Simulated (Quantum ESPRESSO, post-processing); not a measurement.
# puckered GeSe, 1 layer: a series in strain along the second axis, part 2 of 2

Aim: how the results for puckered GeSe, 1 layer change with strain along the second axis.

Quantum ESPRESSO 7.5; plane-wave DFT, PBE, GBRV ultrasoft pseudopotentials.

So far. Step 2 (Variable-cell relaxation of the reference):  The last row is no step: it is a fresh SCF in the final cell with a new plane-wave basis, -0 meV from the row before. Step 6 (Band structure, -4 %): Along this path the valence top lies near X and the conduction bottom near Y.

### Step 10. Ground state, 3 %

Contents of m7.scf.in:

```
&control
  prefix = 'm7.scf'
  outdir = './out'
  pseudo_dir = './pseudo'
  calculation = 'scf'
  tprnfor = .true.
/
&system
  ibrav = 0
  nat = 4
  ntyp = 2
  ecutwfc = 40
  ecutrho = 200
  occupations = 'smearing'
  smearing = 'fd'
  degauss = 0.002
  nbnd = 24
/
&electrons
  conv_thr = 1e-09
  mixing_beta = 0.4
  electron_maxstep = 120
  mixing_mode = 'plain'
/
ATOMIC_SPECIES
  Ge  72.6300  ge_pbe_v1.4.uspp.F.UPF
  Se  78.9710  se_pbe_v1.uspp.F.UPF
CELL_PARAMETERS angstrom
  4.28678901100000 0.00000000000000 0.00000000000000
  0.00000000000000 4.09048395435000 0.00000000000000
  0.00000000000000 0.00000000000000 17.59600000000000
ATOMIC_POSITIONS crystal
  Ge  0.046477106100 0.000000000000 0.431348325800
  Se  0.453522893900 0.500000000000 0.426688695500
  Se  0.953522893900 0.000000000000 0.573311304500
  Ge  0.546477106100 0.500000000000 0.568651674200
K_POINTS automatic
  8 8 1 0 0 0
```

On the command line:

```
$ OMP_NUM_THREADS=1 mpirun -n 4 pw.x -nk 4 -in m7.scf.in > m7.scf.out
```

The job ended after 57 s (4 MPI ranks of Arm Neoverse N1, shared host; peak memory 0.75 GiB).

Numbers from this step:

| Property | Result |
| --- | --- |
| free energy | -7000.9824 eV |
| Fermi energy | -0.6873 eV |
| valence top, on the run's zero | -1.277 eV |
| conduction bottom, on the run's zero | -0.005943 eV |
| gap by band count | 1.271 eV |

### Step 11. Relaxation with pw.x, 4 %

Contents of m8.relax.in:

```
&control
  prefix = 'm8.relax'
  outdir = './out'
  pseudo_dir = './pseudo'
  nstep = 40
  forc_conv_thr = 0.0003
  calculation = 'relax'
  tstress = .true.
/
&system
  ibrav = 0
  nat = 4
  ntyp = 2
  ecutwfc = 50
  ecutrho = 250
  occupations = 'smearing'
  smearing = 'fd'
  degauss = 0.002
/
&electrons
  conv_thr = 1e-09
  mixing_beta = 0.4
  electron_maxstep = 120
  mixing_mode = 'plain'
/
&ions
/
ATOMIC_SPECIES
  Ge  72.6300  ge_pbe_v1.4.uspp.F.UPF
  Se  78.9710  se_pbe_v1.uspp.F.UPF
CELL_PARAMETERS angstrom
  4.28678901100000 0.00000000000000 0.00000000000000
  0.00000000000000 4.13019739080000 0.00000000000000
  0.00000000000000 0.00000000000000 17.59600000000000
ATOMIC_POSITIONS crystal
  Ge  0.043850895600 0.000000000000 0.431073223400
  Se  0.456149104400 0.500000000000 0.426184192800
  Se  0.956149104400 0.000000000000 0.573815807200
  Ge  0.543850895600 0.500000000000 0.568926776600
K_POINTS automatic
  8 8 1 0 0 0
```

On the command line:

```
$ OMP_NUM_THREADS=1 mpirun -n 4 pw.x -nk 4 -in m8.relax.in > m8.relax.out
```

Run time: 14 min. Hardware: 4 MPI ranks; peak memory 1 GiB.

The steps of the relaxation:

| step | energy less that of the first step (eV) | largest force (eV/Å) |
| --- | --- | --- |
| 1 | 0.0000 | 0.1212 |
| 2 | -0.0011 | 0.1019 |
| 3 | -0.0021 | 0.0819 |
| 4 | -0.0031 | 0.0532 |
| 5 | -0.0038 | 0.0298 |
| 6 | -0.0038 | 0.0295 |
| 7 | -0.0039 | 0.0258 |
| 8 | -0.0040 | 0.0172 |
| 9 | -0.0040 | 0.0090 |
| 10 | -0.0040 | 0.0097 |
| 11 | -0.0041 | 0.0107 |
| 12 | -0.0041 | 0.0108 |
| 13 | -0.0041 | 0.0086 |
| 14 | -0.0041 | 0.0045 |

The atoms that moved most (Å):

| atom | dx | dy | dz | length |
| --- | --- | --- | --- | --- |
| Se3 | -0.015 | 0.000 | -0.016 | 0.022 |
| Se2 | -0.015 | 0.000 | 0.016 | 0.022 |
| Ge4 | 0.015 | 0.000 | -0.002 | 0.015 |
| Ge1 | 0.015 | 0.000 | 0.002 | 0.015 |

Final coordinates:

```xyz
4
Lattice="4.2868 0.0000 0.0000 0.0000 4.1302 0.0000 0.0000 0.0000 17.5960" Properties=species:S:1:pos:R:3
Ge    0.2030    0.0000    7.5873
Se    1.9404    2.0651    7.5148
Se    4.0838    0.0000   10.0812
Ge    2.3464    2.0651   10.0087
```

The relaxation lowers the energy by 1 meV an atom.

Numbers from this step:

```
free energy  : -7000.9794 eV
Fermi energy : -0.8083 eV
```

### Step 12. Self-consistent run, 4 %

Contents of m8.scf.in:

```
&control
  prefix = 'm8.scf'
  outdir = './out'
  pseudo_dir = './pseudo'
  calculation = 'scf'
  tprnfor = .true.
/
&system
  ibrav = 0
  nat = 4
  ntyp = 2
  ecutwfc = 40
  ecutrho = 200
  occupations = 'smearing'
  smearing = 'fd'
  degauss = 0.002
  nbnd = 24
/
&electrons
  conv_thr = 1e-09
  mixing_beta = 0.4
  electron_maxstep = 120
  mixing_mode = 'plain'
/
ATOMIC_SPECIES
  Ge  72.6300  ge_pbe_v1.4.uspp.F.UPF
  Se  78.9710  se_pbe_v1.uspp.F.UPF
CELL_PARAMETERS angstrom
  4.28678901100000 0.00000000000000 0.00000000000000
  0.00000000000000 4.13019739080000 0.00000000000000
  0.00000000000000 0.00000000000000 17.59600000000000
ATOMIC_POSITIONS crystal
  Ge  0.047355303200 0.000000000000 0.431195243800
  Se  0.452644696800 0.500000000000 0.427076799400
  Se  0.952644696800 0.000000000000 0.572923200600
  Ge  0.547355303200 0.500000000000 0.568804756200
K_POINTS automatic
  8 8 1 0 0 0
```

On the command line:

```
$ OMP_NUM_THREADS=1 mpirun -n 4 pw.x -nk 4 -in m8.scf.in > m8.scf.out
```

It took 63 s on 4 MPI ranks; peak memory 0.76 GiB.

Numbers from this step:

| Item | Value |
| --- | --- |
| free energy | -7000.9671 eV |
| Fermi energy | -0.8078 eV |
| valence top, on the run's zero | -1.393 eV |
| conduction bottom, on the run's zero | -0.09736 eV |
| gap by band count | 1.296 eV |

### Step 13. The series side by side

The series in one table, energies over the lowest:

| strain along the second axis | energy (eV) | gap along the path (eV) | upper vacuum level over the valence top of the mesh (eV) | lower vacuum level over that top (eV) |
| --- | --- | --- | --- | --- |
| -4 % | 0.0449 | 0.6501 | 4.213 | 4.213 |
| -3 % | 0.0248 | 0.7919 | 4.301 | 4.301 |
| -2 % | 0.0109 | 0.934 | 4.389 | 4.389 |
| -1 % | 0.0028 | 1.073 | 4.478 | 4.478 |
| 0 % | 0.0000 | 1.191 | 4.565 | 4.565 |
| 1 % | 0.0022 | 1.214 | 4.651 | 4.651 |
| 2 % | 0.0092 | 1.24 | 4.738 | 4.738 |
| 3 % | 0.0204 | 1.269 | 4.824 | 4.824 |
| 4 % | 0.0357 | 1.296 | 4.909 | 4.909 |

### Step 14. The arithmetic

A parabola through the energies within ±2 % has E = 25.13 eV × ε² -0.041 eV × ε; for the curvature, over A = 17.024 Å² this is 25.13 × 2/17.024 × 16.02 = 47 N/m.

### Step 15. Results

* in-plane stiffness along the strain: 47 N/m
* gap along the path, at -4 % and at 4 %: 0.65, 1.30 eV
* upper vacuum level over the valence top of the mesh, at -4 % and at 4 %: 4.21, 4.91 eV
* lower vacuum level over that top, at -4 % and at 4 %: 4.21, 4.91 eV

**Reading.** The series holds 9 members; in-plane stiffness along the strain: 47 N/m (PBE, GBRV ultrasoft). The energy is lowest near zero strain. From -4 % to 4 % the gap along the path rises from 0.65 to 1.30 eV. From -4 % to 4 % the upper vacuum level over the valence top of the mesh rises from 4.21 to 4.91 eV. From -4 % to 4 % the lower vacuum level over that top rises from 4.21 to 4.91 eV. Semilocal gaps are too small; the 1×1 cell can't ripple over many cells under compression as a free sheet would. No spin-orbit coupling.

[Logs are printed without paths, hosts, clocks, repeated set-up lines and the standing remarks that a program may print on its own settings, such as how far it seeks lower states.]

[Hosts, paths, dates, database ids (printed as entryN), source tags and the programs' standing remarks are cut or masked in the printed files.]

[Maps of the electrostatic potential energy from the unnamed code leave out the sawtooth potential of an applied field or a dipole correction, so their vacuum need not be flat; planar profiles and work functions include it.]
